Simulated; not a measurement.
# ZnIn (built on the sites of a database entry of YZn): cost and accuracy of phonon frequencies, part 2 of 3

Which level is worth its cost for the vibrations of ZnIn (built on the sites of a database entry of YZn)?

DFT PBEsol, scalar-relativistic, plane waves, PAW (the session's first sound run).

So far, highest frequency on the path or at a solved wavevector (cm⁻¹): step 5 (phonons at this level, cutoff 420 eV, level PBEsol, PAW) 163.

The structure was built from a prototype and need not be the compound's stable phase.

## Step 7: Phonons at this level, cutoff 420 eV, level LDA, PAW

Level of this step: DFT LDA, scalar-relativistic, plane waves, PAW.

Phonons at this level's own cell.

Input file input.yaml:

```yaml
crystal:
  lattice:
    - [0.0, 2.7532457436, 2.7532457436]
    - [2.7532457436, 0.0, 2.7532457436]
    - [2.7532457436, 2.7532457436, 0.0]
  atoms:
    - { symbol: In, position: [0.0, 0.0, 0.0] }
    - { symbol: Zn, position: [0.5, 0.5, 0.5] }
kpoints:
  mp_grid: { grid: [16, 16, 16] }
hamiltonian:
  xc: lda
scf:
  occupations: { method: methfessel_paxton, width: 0.2 }
output:
  eigenvalues: true
phonons:
  method: dfpt
  qmesh: [2, 2, 2]
  temperatures: { t_max: 1000, t_step: 50 }
  qpath:
    path:
      - [[0.0, 0.0, 0.0], [0.5, 0.0, 0.5], [0.625, 0.25, 0.625]]
      - [[0.375, 0.375, 0.75], [0.0, 0.0, 0.0], [0.5, 0.5, 0.5], [0.5, 0.25, 0.75], [0.5, 0.0, 0.5]]
    npoints: 10
```

Started as:

```console
dft run input.yaml --threads 8 --pin off --max-ram 14336MiB --backend cpu --events-out ev --progress --plain --runs-dir out
```

Numbers of over 12 decimals in the logs are rounded to 6 here.

The program printed:

```text
[...]
Crystal: 2 atoms, lattice volume = 41.741 Å³
Basis set: ecut = 420 eV, 869 PW (Γ), exchange–correlation on 54×54×54 points (8 copies of the dense FFT grid, shifted against one another)
Bands: 17, of which v1, the nominal top of the filled ones, is band 13 counted from 1 (12 counted from 0)
Symmetry: 48 space group operations
k-points: 145 of 4096
[...]
k-point 144: bands = [... 9 lower, 2.5096, 6.1863, 6.7376, 7.7045, 7.7045, 16.8060, 16.9759, 19.1319]
[...]
ASR residual: 7.093e-6 → 0.000e0 eV/Å²; symmetrization residual: 3.034e-6 eV/Å²
  ASR residual per site (eV/Å²): 7.09e-6 1.26e-6
  Γ frequencies (cm⁻¹): 0.00 0.00 0.00 143.61 143.61 143.61
--- Phonons (arbitrary-q DFPT): 3 irreducible q on the 2×2×2 mesh ---
[...]
interpolated dispersion: 62 rows × 6 modes
[...]
[key lines of the parts left out:]
SCF converged after 10 iterations
Free energy (F): -8703.037017 eV
Fermi energy:    9.857399 eV
```

It took 42 s on 8 threads of Arm Neoverse V2, shared host; peak memory 2.2 GiB; 5.2 min of CPU time.

The highest optical mode at the zone centre (no LO-TO term) is 143.6 cm⁻¹, +5.8 cm⁻¹ against the base run, at a volume -4.4 % from the base. Acoustic zeros apart, the lowest mode solved is imaginary, 31.5i cm⁻¹, so the energy falls along it.

## Step 8: Relaxation at the next level, cutoff 420 eV, level PBE, PAW

PBE is the common GGA; it tends to give cells a little large. The cell is relaxed at this level first, starting from the base cell; the level goes from PBEsol, PAW to PBE, PAW.

This step: DFT PBE, scalar-relativistic, plane waves, PAW.

Input file input.yaml:

```yaml
crystal:
  lattice:
    - [0.0, 2.7950970052, 2.7950970052]
    - [2.7950970052, 0.0, 2.7950970052]
    - [2.7950970052, 2.7950970052, 0.0]
  atoms:
    - { symbol: In, position: [0.0, 0.0, 0.0] }
    - { symbol: Zn, position: [0.5, 0.5, 0.5] }
kpoints:
  mp_grid: { grid: [16, 16, 16] }
hamiltonian:
  xc: pbe
scf:
  occupations: { method: methfessel_paxton, width: 0.2 }
output:
  forces: true
  stress: true
  eigenvalues: true
relax:
  adjacent_minimum: "off"
  f_tol: 0.001
  max_steps: 60
  cell: { stress_tol: 0.01 }
```

The program printed:

```text
[...]
Crystal: 2 atoms, lattice volume = 43.674 Å³
Basis set: ecut = 420 eV, 869 PW (Γ), exchange–correlation on 54×54×54 points (8 copies of the dense FFT grid, shifted against one another)
Bands: 17, of which v1, the nominal top of the filled ones, is band 13 counted from 1 (12 counted from 0)
Symmetry: 48 space group operations
[...]
k-points: 145 of 4096
[...]
k-point 144: bands = [... 9 lower, 1.5282, 4.9665, 5.6174, 6.7886, 6.7886, 14.8177, 15.0484, 17.3382]
--- Relaxed structure (5 steps of the walk, 5 accepted, 2 SCFs on fresh bases) ---
[...]
cell:  # Å, volume = 47.2155 Å³
    - [0, 2.868698, 2.868698]
    - [2.868698, 0, 2.868698]
    - [2.868698, 2.868698, 0]
  atoms:
    - { symbol: In, position: [0, 0, 0] }
    - { symbol: Zn, position: [0.500000, 0.500000, 0.500000] }
[key lines of the parts left out:]
SCF converged after 6 iterations
Free energy (F): -8916.547105 eV
Fermi energy:    8.652618 eV
P = ⅓ Tr σ = 0.0001 GPa (0.001 kbar)
```

The job ended after 5.4 s (8 threads; peak memory 0.48 GiB; 37 s of CPU time).

Step by step:

| step | energy less that of the first step (eV) | largest force component (eV/Å) | pressure (GPa) | volume (Å³) |
| --- | --- | --- | --- | --- |
| 1 | 0.0000 | 0.0000 | 3.53 | 43.67 |
| 2 | -0.0340 | 0.0000 | -0.29 | 47.63 |
| 3 | -0.0344 | 0.0000 | -0.06 | 47.30 |
| 4 | -0.0345 | 0.0000 | 0.00 | 47.23 |
| 5* | -0.0356 | 0.0000 | -0.01 | 47.23 |
| 6 | -0.0356 | 0.0000 | 0.00 | 47.22 |
| 7* | -0.0356 | 0.0000 | 0.00 | 47.22 |

Relaxation steps marked * repeat the geometry before them on a plane-wave basis chosen anew for their cell, so energy and pressure can jump there.

The run keeps the 48 symmetry operations that it works with, so distortions that break them were not tested.

| conventional cell, symmetrised | before | after | change |
| --- | --- | --- | --- |
| a (Å) | 5.590 | 5.737 | +2.6 % |
| b (Å) | 5.590 | 5.737 | +2.6 % |
| c (Å) | 5.590 | 5.737 | +2.6 % |
| volume (Å³/atom) | 21.84 | 23.61 | +8.1 % |

Final coordinates:

```xyz
2
Lattice="0.0000 2.8687 2.8687 2.8687 0.0000 2.8687 2.8687 2.8687 0.0000" Properties=species:S:1:pos:R:3 pbc="T T T"
In    0.0000    0.0000    0.0000
Zn    2.8687    2.8687    2.8687
```

The volume is 23.61 Å³/atom, +8.1 % against the base level.

The cell grew by 8.1 % in volume.

## Step 9: Phonons at this level, cutoff 420 eV, level PBE, PAW

Phonons at this level's own cell.

Input file input.yaml:

```yaml
crystal:
  lattice:
    - [0.0, 2.868698152, 2.868698152]
    - [2.868698152, 0.0, 2.868698152]
    - [2.868698152, 2.868698152, 0.0]
  atoms:
    - { symbol: In, position: [0.0, 0.0, 0.0] }
    - { symbol: Zn, position: [0.5, 0.5, 0.5] }
kpoints:
  mp_grid: { grid: [16, 16, 16] }
hamiltonian:
  xc: pbe
scf:
  occupations: { method: methfessel_paxton, width: 0.2 }
output:
  eigenvalues: true
phonons:
  method: dfpt
  qmesh: [2, 2, 2]
  temperatures: { t_max: 1000, t_step: 50 }
  qpath:
    path:
      - [[0.0, 0.0, 0.0], [0.5, 0.0, 0.5], [0.625, 0.25, 0.625]]
      - [[0.375, 0.375, 0.75], [0.0, 0.0, 0.0], [0.5, 0.5, 0.5], [0.5, 0.25, 0.75], [0.5, 0.0, 0.5]]
    npoints: 10
```

The program printed:

```text
[...]
Crystal: 2 atoms, lattice volume = 47.215 Å³
Basis set: ecut = 420 eV, 941 PW (Γ), exchange–correlation on 60×60×60 points (8 copies of the dense FFT grid, shifted against one another)
Bands: 17, of which v1, the nominal top of the filled ones, is band 13 counted from 1 (12 counted from 0)
Symmetry: 48 space group operations
k-points: 145 of 4096
[...]
k-point 144: bands = [... 9 lower, 1.5282, 4.9665, 5.6174, 6.7886, 6.7886, 14.8177, 15.0484, 17.3382]
[...]
ASR residual: 3.946e-5 → 0.000e0 eV/Å²; symmetrization residual: 5.607e-6 eV/Å²
  ASR residual per site (eV/Å²): 1.08e-5 3.95e-5
  Γ frequencies (cm⁻¹): 0.00 0.00 0.00 122.51 122.51 122.51
--- Phonons (arbitrary-q DFPT): 3 irreducible q on the 2×2×2 mesh ---
[...]
interpolated dispersion: 62 rows × 6 modes
[...]
[key lines of the parts left out:]
SCF converged after 10 iterations
Free energy (F): -8916.547105 eV
Fermi energy:    8.652618 eV
```

Run time: 49 s. Hardware: 8 threads; peak memory 2.4 GiB.

Patterns of degenerate modes are one choice out of their space. The modes at Γ (shares of kinetic energy by element, %):

| mode | frequency (cm⁻¹) | symmetry | In % | Zn % |
| --- | --- | --- | --- | --- |
| 1 | 0.0 | acoustic | 64 | 36 |
| 2 | 0.0 | acoustic | 64 | 36 |
| 3 | 0.0 | acoustic | 64 | 36 |
| 4 | 122.5 | T1u | 36 | 64 |
| 5 | 122.5 | T1u | 36 | 64 |
| 6 | 122.5 | T1u | 36 | 64 |

The highest optical mode at the zone centre (no LO-TO term) is 122.5 cm⁻¹, -15.3 cm⁻¹ against the base run, at a volume +8.1 % from the base. Acoustic zeros apart, the lowest mode solved is imaginary, 28.7i cm⁻¹, so the energy falls along it.

## Step 10: Relaxation at the next level, cutoff 420 eV, level PBE+D3(BJ), PAW

PBE is the common GGA; it tends to give cells a little large. A dispersion correction is added, which pulls weakly bound parts together and so changes the cell and the soft modes. The cell is relaxed at this level first, starting from the base cell; the level goes from PBEsol, PAW to PBE+D3(BJ), PAW. More than one thing changes, so a shift can't be laid on one alone.

This step: DFT PBE+D3(BJ), scalar-relativistic, plane waves, PAW.

Input file input.yaml:

```yaml
crystal:
  lattice:
    - [0.0, 2.7950970052, 2.7950970052]
    - [2.7950970052, 0.0, 2.7950970052]
    - [2.7950970052, 2.7950970052, 0.0]
  atoms:
    - { symbol: In, position: [0.0, 0.0, 0.0] }
    - { symbol: Zn, position: [0.5, 0.5, 0.5] }
kpoints:
  mp_grid: { grid: [16, 16, 16] }
hamiltonian:
  xc: pbe
  dispersion: d3bj
scf:
  occupations: { method: methfessel_paxton, width: 0.2 }
output:
  forces: true
  stress: true
  eigenvalues: true
  write_density: true
  write_potential: true
  elf: true
  volumetric_format: npy
relax:
  adjacent_minimum: "off"
  f_tol: 0.001
  max_steps: 60
  cell: { stress_tol: 0.01 }
```

The program printed:

```text
[...]
Crystal: 2 atoms, lattice volume = 43.674 Å³
Basis set: ecut = 420 eV, 869 PW (Γ), exchange–correlation on 54×54×54 points (8 copies of the dense FFT grid, shifted against one another)
Bands: 17, of which v1, the nominal top of the filled ones, is band 13 counted from 1 (12 counted from 0)
Symmetry: 48 space group operations
[...]
k-points: 145 of 4096
[...]
k-point 144: bands = [... 9 lower, 2.1685, 5.7280, 6.3079, 7.3585, 7.3585, 15.9242, 16.1103, 18.2777]
--- Relaxed structure (3 steps of the walk, 3 accepted, 1 SCFs on fresh bases) ---
[...]
cell:  # Å, volume = 44.5865 Å³
    - [0, 2.814433, 2.814433]
    - [2.814433, 0, 2.814433]
    - [2.814433, 2.814433, 0]
  atoms:
    - { symbol: In, position: [0, 0, 0] }
    - { symbol: Zn, position: [0.5, 0.5, 0.5] }
[key lines of the parts left out:]
SCF converged after 8 iterations
Free energy (F): -8917.200881 eV
Fermi energy:    9.372489 eV
P = ⅓ Tr σ = -0.0085 GPa (-0.085 kbar)
```

Wall time 3.3 s (8 threads); peak memory 0.48 GiB; 22 s of CPU time.

Relaxation path:

| step | energy less that of the first step (eV) | largest force component (eV/Å) | pressure (GPa) | volume (Å³) |
| --- | --- | --- | --- | --- |
| 1 | 0.0000 | 0.0000 | 0.97 | 43.67 |
| 2 | -0.0022 | 0.0000 | -0.16 | 44.74 |
| 3 | -0.0024 | 0.0000 | -0.01 | 44.59 |
| 4* | -0.0027 | 0.0000 | -0.01 | 44.59 |

Relaxation steps marked * repeat the geometry before them on a plane-wave basis chosen anew for their cell, so energy and pressure can jump there.

The run keeps the 48 symmetry operations that it works with, so distortions that break them were not tested.

| conventional cell, symmetrised | before | after | change |
| --- | --- | --- | --- |
| a (Å) | 5.590 | 5.629 | +0.7 % |
| b (Å) | 5.590 | 5.629 | +0.7 % |
| c (Å) | 5.590 | 5.629 | +0.7 % |
| volume (Å³/atom) | 21.84 | 22.29 | +2.1 % |

The relaxed structure:

```xyz
2
Lattice="0.0000 2.8144 2.8144 2.8144 0.0000 2.8144 2.8144 2.8144 0.0000" Properties=species:S:1:pos:R:3 pbc="T T T"
In    0.0000    0.0000    0.0000
Zn    2.8144    2.8144    2.8144
```

The volume is 22.29 Å³/atom, +2.1 % against the base level.

The cell grew by 2.1 % in volume.

## Step 11: Phonons at this level, cutoff 420 eV, level PBE+D3(BJ), PAW

Phonons at this level's own cell.

input.yaml, the sections that differ from step 10:

```yaml
crystal:
  lattice:
    - [0.0, 2.8144334573, 2.8144334573]
    - [2.8144334573, 0.0, 2.8144334573]
    - [2.8144334573, 2.8144334573, 0.0]
  atoms:
    - { symbol: In, position: [0.0, 0.0, 0.0] }
    - { symbol: Zn, position: [0.5, 0.5, 0.5] }
output:
  eigenvalues: true
phonons:
  method: dfpt
  qmesh: [2, 2, 2]
  temperatures: { t_max: 1000, t_step: 50 }
  qpath:
    path:
      - [[0.0, 0.0, 0.0], [0.5, 0.0, 0.5], [0.625, 0.25, 0.625]]
      - [[0.375, 0.375, 0.75], [0.0, 0.0, 0.0], [0.5, 0.5, 0.5], [0.5, 0.25, 0.75], [0.5, 0.0, 0.5]]
    npoints: 10
# kpoints, hamiltonian, scf: as in step 10
# relax: removed
```

The program printed:

```text
[...]
Crystal: 2 atoms, lattice volume = 44.586 Å³
Basis set: ecut = 420 eV, 893 PW (Γ), exchange–correlation on 54×54×54 points (8 copies of the dense FFT grid, shifted against one another)
Bands: 17, of which v1, the nominal top of the filled ones, is band 13 counted from 1 (12 counted from 0)
Symmetry: 48 space group operations
k-points: 145 of 4096
[...]
ASR residual per site (eV/Å²): 2.75e-6 3.78e-5
  Γ frequencies (cm⁻¹): 0.00 0.00 0.00 137.93 137.93 137.93
--- Phonons (arbitrary-q DFPT): 3 irreducible q on the 2×2×2 mesh ---
[...]
interpolated dispersion: 62 rows × 6 modes
[...]
[key lines of the parts left out:]
SCF converged after 10 iterations
Free energy (F): -8917.200881 eV
Fermi energy:    9.372488 eV
```

It took 46 s on 8 threads; peak memory 2.3 GiB; 5.6 min of CPU time.

Patterns of degenerate modes are one choice out of their space. Modes at Γ, with each element's share of the kinetic energy:

| mode | frequency (cm⁻¹) | symmetry | In % | Zn % |
| --- | --- | --- | --- | --- |
| 1 | 0.0 | acoustic | 64 | 36 |
| 2 | 0.0 | acoustic | 64 | 36 |
| 3 | 0.0 | acoustic | 64 | 36 |
| 4 | 137.9 | T1u | 36 | 64 |
| 5 | 137.9 | T1u | 36 | 64 |
| 6 | 137.9 | T1u | 36 | 64 |

The highest optical mode at the zone centre (no LO-TO term) is 137.9 cm⁻¹, +0.1 cm⁻¹ against the base run, at a volume +2.1 % from the base. Acoustic zeros apart, the lowest mode solved is imaginary, 38.6i cm⁻¹, so the energy falls along it.

## Step 12: Relaxation at the next level, cutoff 250 eV, level PBEsol, PAW, 250 eV

This rung keeps the level and lowers the cutoff, to see what a cheap basis costs in accuracy. The cell is relaxed at this level first, starting from the base cell; the level goes from PBEsol, PAW to PBEsol, PAW, 250 eV, with a cutoff of 250 eV.

This step: DFT PBEsol, scalar-relativistic, plane waves, PAW.

Input file input.yaml:

```yaml
crystal:
  lattice:
    - [0.0, 2.7950970052, 2.7950970052]
    - [2.7950970052, 0.0, 2.7950970052]
    - [2.7950970052, 2.7950970052, 0.0]
  atoms:
    - { symbol: In, position: [0.0, 0.0, 0.0] }
    - { symbol: Zn, position: [0.5, 0.5, 0.5] }
kpoints:
  mp_grid: { grid: [16, 16, 16] }
hamiltonian:
  xc: pbesol
scf:
  occupations: { method: methfessel_paxton, width: 0.2 }
output:
  forces: true
  stress: true
  eigenvalues: true
basis:
  ecutwfc: 250.0
relax:
  adjacent_minimum: "off"
  f_tol: 0.001
  max_steps: 60
  cell: { stress_tol: 0.01 }
```

The program printed:

```text
Warning: basis.ecutwfc = 250 eV is below the records' recommended 420 eV, and the density's cutoff is lower with it unless basis.ecutrho_ratio is high enough to keep the records' density cutoff: compare with a run at a higher cutoff
[...]
Crystal: 2 atoms, lattice volume = 43.674 Å³
[...]
k-point 144: bands = [... 9 lower, 0.9228, 5.0390, 5.8015, 6.8854, 6.8854, 15.2678, 15.4174, 17.6468]
--- Relaxed structure (23 steps of the walk, 22 accepted, 12 SCFs on fresh bases) ---
[...]
cell:  # Å, volume = 45.8752 Å³
    - [0, 2.841293, 2.841293]
    - [2.841293, 0, 2.841293]
    - [2.841293, 2.841293, 0]
  atoms:
    - { symbol: In, position: [0, 0, 0] }
    - { symbol: Zn, position: [0.5, 0.5, 0.5] }
[key lines of the parts left out:]
SCF converged after 7 iterations
Free energy (F): -8803.880758 eV
Fermi energy:    8.838772 eV
P = ⅓ Tr σ = 0.0078 GPa (0.078 kbar)
```

Elapsed: 16 s, on 8 threads; peak memory 0.41 GiB; 1.7 min of CPU time.

Step by step (22 of 35):

| step | energy less that of the first step (eV) | largest force component (eV/Å) | pressure (GPa) | volume (Å³) |
| --- | --- | --- | --- | --- |
| 1 | 0.0000 | 0.0000 | 2.63 | 43.67 |
| 3 | 0.1012 | 0.0000 | 0.18 | 43.97 |
| 4 | 0.1087 | 0.0000 | 0.00 | 44.00 |
| 6 | 0.0850 | 0.0000 | 0.95 | 44.27 |
| 7 | 0.1567 | 0.0000 | -0.02 | 44.47 |
| 9* | -0.0006 | 0.0000 | 1.70 | 44.47 |
| 11 | 0.1766 | 0.0000 | -0.10 | 44.99 |
| 12 | 0.1663 | 0.0000 | 0.00 | 44.96 |
| 14 | 0.0919 | 0.0000 | 0.02 | 45.29 |
| 16* | -0.0221 | 0.0000 | 0.68 | 45.30 |
| 17 | 0.0442 | 0.0000 | 0.03 | 45.50 |
| 19* | -0.0146 | 0.0000 | 0.47 | 45.51 |
| 20 | 0.0319 | 0.0000 | 0.02 | 45.65 |
| 22* | -0.0176 | 0.0000 | 0.31 | 45.66 |
| 24 | 0.0146 | 0.0000 | 0.00 | 45.75 |
| 25* | -0.0181 | 0.0000 | 0.17 | 45.75 |
| 27* | -0.0173 | 0.0000 | 0.09 | 45.81 |
| 29* | -0.0174 | 0.0000 | 0.06 | 45.84 |
| 30 | -0.0110 | 0.0000 | 0.00 | 45.86 |
| 32 | -0.0145 | 0.0000 | 0.00 | 45.87 |
| 33* | -0.0259 | 0.0000 | 0.02 | 45.87 |
| 35* | -0.0277 | 0.0000 | 0.01 | 45.88 |

Relaxation steps marked * repeat the geometry before them on a plane-wave basis chosen anew for their cell, so energy and pressure can jump there. Other such steps can lie between the rows shown. Relaxation step 2 was tried and not accepted.

Forces are held to the 48 operations that the run works with; a distortion that breaks them can't arise in this run.

| conventional cell, symmetrised | before | after | change |
| --- | --- | --- | --- |
| a (Å) | 5.590 | 5.683 | +1.7 % |
| b (Å) | 5.590 | 5.683 | +1.7 % |
| c (Å) | 5.590 | 5.683 | +1.7 % |
| volume (Å³/atom) | 21.84 | 22.94 | +5.0 % |

The relaxed structure:

```
In Zn
1.0
     0.00000    2.84129    2.84129
     2.84129    0.00000    2.84129
     2.84129    2.84129    0.00000
In Zn
1 1
Direct
  0.00000 0.00000 0.00000
  0.50000 0.50000 0.50000
```

The volume is 22.94 Å³/atom, +5.0 % against the base level.

## Step 13: Phonons at this level, cutoff 250 eV, level PBEsol, PAW, 250 eV

Phonons at this level's own cell.

input.yaml, the sections that differ from step 12:

```yaml
crystal:
  lattice:
    - [0.0, 2.8412930343, 2.8412930343]
    - [2.8412930343, 0.0, 2.8412930343]
    - [2.8412930343, 2.8412930343, 0.0]
  atoms:
    - { symbol: In, position: [0.0, 0.0, 0.0] }
    - { symbol: Zn, position: [0.5, 0.5, 0.5] }
output:
  eigenvalues: true
phonons:
  method: dfpt
  qmesh: [2, 2, 2]
  temperatures: { t_max: 1000, t_step: 50 }
  qpath:
    path:
      - [[0.0, 0.0, 0.0], [0.5, 0.0, 0.5], [0.625, 0.25, 0.625]]
      - [[0.375, 0.375, 0.75], [0.0, 0.0, 0.0], [0.5, 0.5, 0.5], [0.5, 0.25, 0.75], [0.5, 0.0, 0.5]]
    npoints: 10
# kpoints, hamiltonian, scf, basis: as in step 12
# relax: removed
```

The program printed:

```text
[...]
Crystal: 2 atoms, lattice volume = 45.875 Å³
Basis set: ecut = 250 eV, 411 PW (Γ), exchange–correlation on 48×48×48 points (8 copies of the dense FFT grid, shifted against one another)
Bands: 17, of which v1, the nominal top of the filled ones, is band 13 counted from 1 (12 counted from 0)
Symmetry: 48 space group operations
k-points: 145 of 4096
[...]
k-point 144: bands = [... 9 lower, 0.9228, 5.0390, 5.8015, 6.8854, 6.8854, 15.2678, 15.4174, 17.6468]
[...]
ASR residual: 2.206e-5 → 0.000e0 eV/Å²; symmetrization residual: 2.143e-5 eV/Å²
  ASR residual per site (eV/Å²): 8.90e-6 2.21e-5
  Γ frequencies (cm⁻¹): 0.00 0.00 0.00 142.12 142.12 142.12
--- Phonons (arbitrary-q DFPT): 3 irreducible q on the 2×2×2 mesh ---
[...]
interpolated dispersion: 62 rows × 6 modes
[...]
[key lines of the parts left out:]
SCF converged after 10 iterations
Free energy (F): -8803.880758 eV
Fermi energy:    8.838772 eV
```

It took 28 s on 8 threads; peak memory 1.5 GiB; 3.3 min of CPU time.

Patterns of degenerate modes are one choice out of their space. The modes at Γ (shares of kinetic energy by element, %):

| mode | frequency (cm⁻¹) | symmetry | In % | Zn % |
| --- | --- | --- | --- | --- |
| 1 | 0.0 | acoustic | 64 | 36 |
| 2 | 0.0 | acoustic | 64 | 36 |
| 3 | 0.0 | acoustic | 64 | 36 |
| 4 | 142.1 | T1u | 36 | 64 |
| 5 | 142.1 | T1u | 36 | 64 |
| 6 | 142.1 | T1u | 36 | 64 |

The highest optical mode at the zone centre (no LO-TO term) is 142.1 cm⁻¹, +4.3 cm⁻¹ against the base run, at a volume +5.0 % from the base. Acoustic zeros apart, the lowest mode solved is real, 25.7 cm⁻¹.

[end of part 2 of 3]

[Logs are printed without paths, hosts, clocks, repeated set-up lines and the standing remarks that a program may print on its own settings, such as how far it seeks lower states.]

[Hosts, paths, dates, database ids (printed as entryN), source tags and the programs' standing remarks are cut or masked in the printed files.]
